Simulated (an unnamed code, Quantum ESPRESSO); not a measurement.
# STM maps of honeycomb BAs, 1 layer, part 3 of 3

Aim: filled- and empty-state images of honeycomb BAs, 1 layer in the Tersoff-Hamann picture.

Quantum ESPRESSO 7.5; plane-wave DFT, PBE, GBRV ultrasoft pseudopotentials; geometry and cross-check by the unnamed code with PAW datasets.

So far. Step 4 (Electrostatic potential): The vacuum is flat to 0.1 meV/Å, so its level is well defined. Inside the slab the curve depends on the local part of the pseudopotentials; only the vacuum level has a meaning of its own.

## (10) The same in the unnamed code

A second code with its own PAW datasets, on the same atoms.

Level of this step: plane-wave DFT, PBE, unnamed-code PAW (unnamed code).

input.yaml reads:

```yaml
crystal:
  lattice:
    - [3.39, 0.0, 0.0]
    - [-1.695, 2.9358261188, 0.0]
    - [0.0, 0.0, 16.0]
  atoms:
    - { symbol: As, position: [0.6666666667, 0.3333333333, 0.5] }
    - { symbol: B, position: [0.3333333333, 0.6666666667, 0.5] }
kpoints:
  mp_grid: { grid: [24, 24, 1] }
hamiltonian:
  xc: pbe
scf:
  occupations: { method: fermi_dirac, width: 0.05 }
  convergence: { dr2_threshold: 1.0e-08 }
output:
  band_densities:
    - { e_range: [-1.0, 0.0] }
    - { e_range: [0.0, 1.0] }
    - { e_range: [-0.3, 0.0] }
    - { e_range: [0.0, 2.2] }
  write_potential: true
  write_density: true
  volumetric_format: npy
```

Command:

```
$ dft run input.yaml --threads 2 --pin off --max-ram 4096MiB --backend cpu --events-out ev --progress --plain --runs-dir out
```

Numbers of over 12 decimals in the logs are rounded to 6 here.

What it wrote:

```text
[...]
Crystal: 2 atoms, lattice volume = 159.239 Å³
Basis set: ecut = 420 eV, 3149 PW (Γ)
Bands: 13, of which v1, the nominal top of the filled ones, is band 9 counted from 1 (8 counted from 0)
Symmetry: 12 space group operations
[...]
k-points: 61 of 576 (time reversal used)
[...]
SCF iter   1: F=—  HF=-5011.340534 eV  |F-HF|=—  |Δ(HF+E_count)|=         —  Δρ=1.35e-3  dr2=2.94e-3  ethr=1.77e-3  ⟨swp⟩=6.3  Hψ=4939  notcnv=0
[...]
SCF iter   8: F=-5011.343280 eV  HF=-5011.343280 eV  |F-HF|=8.78e-10  |Δ(HF+E_count)|=   2.04e-9  Δρ=4.56e-7  dr2=5.41e-10  ethr=2.57e-12  ⟨swp⟩=1.6  Hψ=2761  notcnv=0
SCF 1 converged in 8 iterations: F = -5011.343280 eV  dr2 = 5.41e-10
[...]
NSCF: frozen V_eff on 3 k-points
WARN: The output density's exchange-correlation potential varies sharply where the density is thin. Do not read a vacuum level from v_tot or v_xc, or from such a field of the output density. On a cell that repeats whose density bears no net charge and no dipole along the vacuum's axis use v_es (v_loc + v_h of the components); under efield.dipole_correction with no amplitude use v_es + v_field, which holds any externa [...]
SCF converged after 8 iterations
an eigenvalue changed by more than its tolerance at an iteration that met the thresholds in force, so the SCF went on 2 times, its first undamped step at iteration 7: the last check found none over its tolerance
Free energy (F): -5011.343280 eV
[...]
Internal energy: -5011.343276 eV  (E = F + TS)
E sigma→0 (E₀):  -5011.343278 eV
Entropy (-TS):   -0.000004 eV (-0.002 meV/atom)
Fermi energy:    -1.846283 eV
[...]
--- Band table (eV; the first three rows and the last of 61) ---
  k-point 0: bands = [... 5 lower, -16.0196, -6.1216, -3.7638, -3.7638, 1.3640, 1.5289, 2.5124, 2.5756]
  k-point 1: bands = [... 5 lower, -15.9956, -6.0945, -3.9368, -3.8188, 1.4119, 1.5916, 2.5414, 2.6127]
  k-point 2: bands = [... 5 lower, -15.9241, -6.0134, -4.3987, -3.9720, 1.5076, 1.6826, 2.6281, 2.8222]
  k-point 60: bands = [... 5 lower, -13.1521, -10.1027, -8.1840, -2.2271, -1.4641, 4.1955, 4.3511, 6.2372]
--- Band densities, each state counted as filled ---
  window                                       electrons  max residual (eV)  cut levels
  e_range: [-1, 0]                              0.173611             2.0e-6           0
  e_range: [0, 1]                               0.194444             1.5e-4           0
  e_range: [-0.3, 0]                            0.000000                  -           0
  e_range: [0, 2.2]                             0.965278             1.8e-4           0
```

Run time: 7.1 s. Hardware: 2 threads of Arm Neoverse V2, shared host; peak memory 0.44 GiB; 14 s of CPU time.

Read from the output:

- free energy: -5011.3433 eV
- Fermi energy: -1.846 eV
- gap by band count: 0.7631 eV
- corrugation, -1 to 0 eV, current set at 3.5 Å: 1.120 Å
- decay constant κ of the states from -1 to 0 eV (the density falls as exp(−2κz)): 1.593 Å⁻¹
- apparent barrier height (κ/0.512)², -1 to 0 eV: 9.674 eV
- corrugation, 0 to 1 eV, current set at 2.5 Å: 0.9177 Å
- corrugation, 0 to 1 eV, current set at 3.5 Å: 0.4996 Å
- decay constant κ of the states from 0 to 1 eV (the density falls as exp(−2κz)): 1.519 Å⁻¹
- apparent barrier height (κ/0.512)², 0 to 1 eV: 8.793 eV
- corrugation, 0 to 2.2 eV, current set at 2.5 Å: 0.3373 Å
- corrugation, 0 to 2.2 eV, current set at 3.5 Å: 0.1167 Å
- decay constant κ of the states from 0 to 2.2 eV (the density falls as exp(−2κz)): 1.432 Å⁻¹
- apparent barrier height (κ/0.512)², 0 to 2.2 eV: 7.815 eV

Tip height over the top atom over a1 and a2. Window -1 to 0 eV about the Fermi level; constant current, set by the mean density at 3.5 Å.

Values in Å, 12 rows by 16 columns, each cell a mean:
```
2.84 2.98 3.17 3.28 3.39 3.46 3.50 3.52 3.52 3.49 3.44 3.37 3.25 3.12 2.94 2.82
3.13 3.19 3.27 3.33 3.39 3.42 3.45 3.45 3.43 3.40 3.35 3.30 3.22 3.16 3.11 3.10
3.34 3.34 3.36 3.37 3.39 3.39 3.40 3.40 3.39 3.38 3.36 3.35 3.34 3.33 3.33 3.33
3.46 3.45 3.42 3.40 3.39 3.38 3.38 3.39 3.41 3.43 3.46 3.47 3.49 3.49 3.49 3.48
3.54 3.50 3.45 3.42 3.39 3.38 3.41 3.44 3.49 3.53 3.57 3.59 3.61 3.61 3.60 3.58
3.57 3.52 3.45 3.41 3.39 3.40 3.46 3.51 3.57 3.62 3.66 3.68 3.69 3.68 3.66 3.62
3.55 3.49 3.41 3.38 3.39 3.44 3.51 3.58 3.65 3.69 3.72 3.73 3.73 3.71 3.67 3.63
3.50 3.42 3.35 3.34 3.39 3.47 3.56 3.63 3.69 3.73 3.75 3.75 3.74 3.71 3.65 3.59
3.39 3.30 3.26 3.29 3.40 3.49 3.59 3.66 3.71 3.74 3.75 3.74 3.71 3.66 3.58 3.50
3.21 3.13 3.16 3.26 3.40 3.51 3.60 3.66 3.70 3.72 3.71 3.69 3.64 3.58 3.47 3.36
2.95 2.93 3.08 3.24 3.40 3.50 3.59 3.63 3.66 3.67 3.65 3.61 3.53 3.44 3.29 3.14
2.70 2.83 3.09 3.25 3.40 3.48 3.55 3.59 3.60 3.59 3.55 3.49 3.39 3.27 3.06 2.85
```
Columns: a1 from 0 to 0.958; rows upwards: a2 from 0 to 0.958.

Tip height over the top atom over a1 and a2. Window 0 to 1 eV about the Fermi level; constant current, set by the mean density at 2.5 Å.

Ten even steps from '_' (1.83 Å) to '@' (2.75 Å):
```
__..::--==++**####%%%%%%%%%%%%####**++==--::..__
..::--==++**####%%%%%%%%%%%%%%####**++==--::....
::--==++**##%%%%%%@@@@@@@@%%%%%%##**++==--::::::
--==++**##%%%%%%@@@@@@@@@@%%%%%%##**++==----::--
++++**##%%%%@@@@@@@@@@@@@@@@%%%%##**++++==----==
++**##%%%%@@@@@@@@@@@@@@@@@@%%%%##**++++======++
**####%%%%@@@@@@@@@@@@@@@@%%%%####**++++++++++++
####%%%%@@@@@@@@@@@@@@@@@@%%%%####****++++++****
##%%%%@@@@@@@@@@@@@@@@@@@@%%%%####************##
##%%%%@@@@@@@@@@@@@@@@@@%%%%####**************##
%%%%%%@@@@@@@@@@@@@@@@%%%%%%####************####
%%%%%%@@@@@@@@@@@@@@%%%%%%######**********######
%%%%%%%%%%@@@@%%%%%%%%%%########********########
##%%%%%%%%%%%%%%%%%%##########**********########
######%%%%%%%%##############************########
####################**************************##
************************************************
++++++++++++++++******************************++
++========++++++++************************++++++
----------====++++********######********++++====
::::::::----==++++******########******++++==----
......::::--==++******##########******++==--::::
____..::--==++++**################**++++==--::..
____..::--++++**######%%%%%%######**++++--::..__
```
Columns: a1 from 0 to 0.958; rows upwards: a2 from 0 to 0.958.

## (11) SCF with pw.x, with K_POINTS = [6, 6, 1] and nosym = True

A sensitivity test on the input.

Level of this step: plane-wave DFT, PBE, GBRV ultrasoft pseudopotentials (Quantum ESPRESSO 7.5).

scf.w0.in reads:

```
&control
  prefix = 'scf.w0'
  outdir = './out'
  pseudo_dir = './pseudo'
  calculation = 'scf'
  tprnfor = .true.
/
&system
  ibrav = 0
  nat = 2
  ntyp = 2
  ecutwfc = 40
  ecutrho = 200
  occupations = 'smearing'
  smearing = 'gaussian'
  degauss = 0.01
  nosym = .true.
/
&electrons
  conv_thr = 1e-07
  mixing_beta = 0.4
  electron_maxstep = 120
  mixing_mode = 'local-TF'
/
ATOMIC_SPECIES
  As  74.9216  as_pbe_v1.uspp.F.UPF
  B   10.8100  b_pbe_v1.4.uspp.F.UPF
CELL_PARAMETERS angstrom
  3.38999999998311 0.00000000000000 0.00000000000000
  -1.69499999999156 2.93582611881462 0.00000000000000
  0.00000000000000 0.00000000000000 16.00000000000000
ATOMIC_POSITIONS crystal
  As  0.666666666667 0.333333333333 0.500000000000
  B   0.333333333333 0.666666666667 0.500000000000
K_POINTS automatic
  6 6 1 0 0 0
```

Command:

```
$ OMP_NUM_THREADS=1 mpirun -n 2 pw.x -nk 2 -in scf.w0.in > scf.w0.out
```

What it wrote:

```text
[banner, memory and clock lines left out]
Program PWSCF v.7.5 starts
[citation notice left out]

[...]
bravais-lattice index     =            0
     lattice parameter (alat)  =       6.4062  a.u.
     unit-cell volume          =    1074.5994 (a.u.)^3
     number of atoms/cell      =            2
     number of atomic types    =            2
     number of electrons       =         8.00
     number of Kohn-Sham states=            8
     kinetic-energy cutoff     =      40.0000  Ry
     charge density cutoff     =     200.0000  Ry
     scf convergence threshold =      1.0E-07
     mixing beta               =       0.4000
     number of iterations used =            8  local-TF  mixing
     Exchange-correlation=  SLA  PW   PBX  PBC
                           (   1   4   3   4   0   0   0)

[...]
PseudoPot. # 1 for As read from file:
     ./pseudo/as_pbe_v1.uspp.F.UPF
     Pseudo is Ultrasoft + core correction, Zval =  5.0
     Generated by new atomic code, or converted to UPF format
     Using radial grid of  875 points,  6 beta functions with:
                l(1) =   0
                l(2) =   0
                l(3) =   1
                l(4) =   1
                l(5) =   2
                l(6) =   2
     Q(r) pseudized with  8 coefficients,  rinner =    1.300   1.300   1.300
                                                       1.300   1.300

     PseudoPot. # 2 for B  read from file:
     ./pseudo/b_pbe_v1.4.uspp.F.UPF
     Pseudo is Ultrasoft + core correction, Zval =  3.0
     Generated by new atomic code, or converted to UPF format
     Using radial grid of  781 points,  4 beta functions with:
                l(1) =   0
                l(2) =   0
                l(3) =   1
                l(4) =   1
     Q(r) pseudized with  8 coefficients,  rinner =    1.100   1.100   1.100

     atomic species   valence    mass     pseudopotential
     As                5.00    74.92160     As( 1.00)
     B                 3.00    10.81000     B ( 1.00)

     No symmetry found

[...]
number of k points=    20  Gaussian smearing, width (Ry)=  0.0100
[...]
Dense  grid:    51323 G-vectors     FFT dimensions: (  30,  30, 144)

     Smooth grid:    36679 G-vectors     FFT dimensions: (  25,  25, 125)

     Initial potential from superposition of free atoms

     starting charge       7.9995, renormalised to       8.0000

     negative rho (up, down):  7.059E-05 0.000E+00
     Starting wfcs are    8 randomized atomic wfcs

     Self-consistent Calculation

     iteration #  1     ecut=    40.00 Ry     beta= 0.40
     Davidson diagonalization with overlap
     ethr =  1.00E-02,  avg # of iterations =  6.0

     negative rho (up, down):  4.530E-08 0.000E+00

     total energy              =     -46.61599411 Ry
     estimated scf accuracy    <       0.16668741 Ry

     iteration #  2     ecut=    40.00 Ry     beta= 0.40
[...]
total energy              =     -46.61027597 Ry
     estimated scf accuracy    <       0.04884547 Ry

     iteration #  3     ecut=    40.00 Ry     beta= 0.40
[...]
total energy              =     -46.60868714 Ry
     estimated scf accuracy    <       0.01259116 Ry

     iteration #  4     ecut=    40.00 Ry     beta= 0.40
[...]
total energy              =     -46.60860208 Ry
     estimated scf accuracy    <       0.00318850 Ry

     iteration #  5     ecut=    40.00 Ry     beta= 0.40
[...]
total energy              =     -46.60877015 Ry
     estimated scf accuracy    <       0.00230764 Ry

     iteration #  6     ecut=    40.00 Ry     beta= 0.40
[...]
negative rho (up, down):  4.394E-04 0.000E+00

[...]
total energy              =     -46.60915026 Ry
     estimated scf accuracy    <       0.00040617 Ry

[...]
iteration #  9     ecut=    40.00 Ry     beta= 0.40
[...]
negative rho (up, down):  5.404E-04 0.000E+00

[...]
total energy              =     -46.60909904 Ry
     estimated scf accuracy    <       0.00011394 Ry

     iteration # 10     ecut=    40.00 Ry     beta= 0.40
[...]
negative rho (up, down):  2.278E-04 0.000E+00

[...]
total energy              =     -46.60906716 Ry
     estimated scf accuracy    <       0.00007090 Ry

     iteration # 11     ecut=    40.00 Ry     beta= 0.40
[...]
negative rho (up, down):  1.651E-04 0.000E+00

[...]
total energy              =     -46.60907811 Ry
     estimated scf accuracy    <       0.00000043 Ry

     iteration # 12     ecut=    40.00 Ry     beta= 0.40
[...]
negative rho (up, down):  1.706E-04 0.000E+00

[...]
End of self-consistent calculation

          k = 0.0000 0.0000 0.0000 (  4621 PWs)   bands (ev):

   -16.4476  -6.5439  -4.2140  -4.2140   0.9562   1.1285   2.1413   2.1413

          k = 0.0000 0.1925 0.0000 (  4623 PWs)   bands (ev):

   -16.0682  -6.2162  -6.1144  -4.9015   0.9685   1.4808   2.5362   2.9329

[...]
the Fermi energy is    -2.2638 ev

!    total energy              =     -46.60907867 Ry
     estimated scf accuracy    <          9.7E-09 Ry
     smearing contrib. (-TS)   =      -0.00000040 Ry
     internal energy E=F+TS    =     -46.60907828 Ry

     The total energy is F=E-TS. E is the sum of the following terms:
     one-electron contribution =     -81.72890943 Ry
     hartree contribution      =      42.16098319 Ry
     xc contribution           =     -34.47310291 Ry
     ewald contribution        =      27.43195088 Ry

     convergence has been achieved in  12 iterations

     negative rho (up, down):  1.706E-04 0.000E+00

     Forces acting on atoms (cartesian axes, Ry/au):

     atom    1 type  1   force =    -0.00000053   -0.00000012   -0.00000031
     atom    2 type  2   force =     0.00000053    0.00000012    0.00000031

     Total force =     0.000001     Total SCF correction =     0.000004
     SCF correction compared to forces is large: reduce conv_thr to get better values

[...]
```

The changed values were drawn from a wide range, not chosen for quality; the comparison shows what they did here together.

Beside the run it was changed from:

```csv
quantity,this run,unchanged run,difference
free energy (eV),-634.1488,-634.1625,0.014
SCF iterations,12,12,
```

The free energy moves by +6.8 meV an atom.

## (12) What came out

- corrugation, -1 to 0 eV, current set at 3.5 Å: 1.06 Å
- corrugation, 0 to 1 eV, current set at 2.5 Å: 0.91 Å
- corrugation, 0 to 1 eV, current set at 3.5 Å: 0.50 Å
- corrugation, 0 to 2.2 eV, current set at 2.5 Å: 0.34 Å
- corrugation, 0 to 2.2 eV, current set at 3.5 Å: 0.12 Å

What this shows: The largest range of heights, 1.06 Å, belongs to the window -1 to 0 eV. For filled states (-1 to 0 eV) the brightest point lies 0.0 Å, in the plane, from a top As atom, and the map's contrast (largest over least) is 39. For empty states (0 to 1 eV) the brightest point lies 0.0 Å, in the plane, from a top B atom, and the map's contrast (largest over least) is 7.5. A free electron at the Fermi level would decay with κ = 0.512 √4.53 = 1.09 1/Å; the first window decays with 1.55 1/Å, as deeper states and momentum along the surface both add to κ. Corrugations from the two codes differ by at most 0.06 Å. The images are Tersoff-Hamann maps for an s-wave tip at heights below those of a real microscope, with no tip-induced band bending. The Fermi level lies inside the gap, where the smearing puts it; windows count from there.

[Logs are printed without paths, hosts, clocks, repeated set-up lines and the standing remarks that a program may print on its own settings, such as how far it seeks lower states.]

[Hosts, paths, dates, database ids (printed as entryN), source tags and the programs' standing remarks are cut or masked in the printed files.]

[Maps of the electrostatic potential energy from the unnamed code leave out the sawtooth potential of an applied field or a dipole correction, so their vacuum need not be flat; planar profiles and work functions include it.]
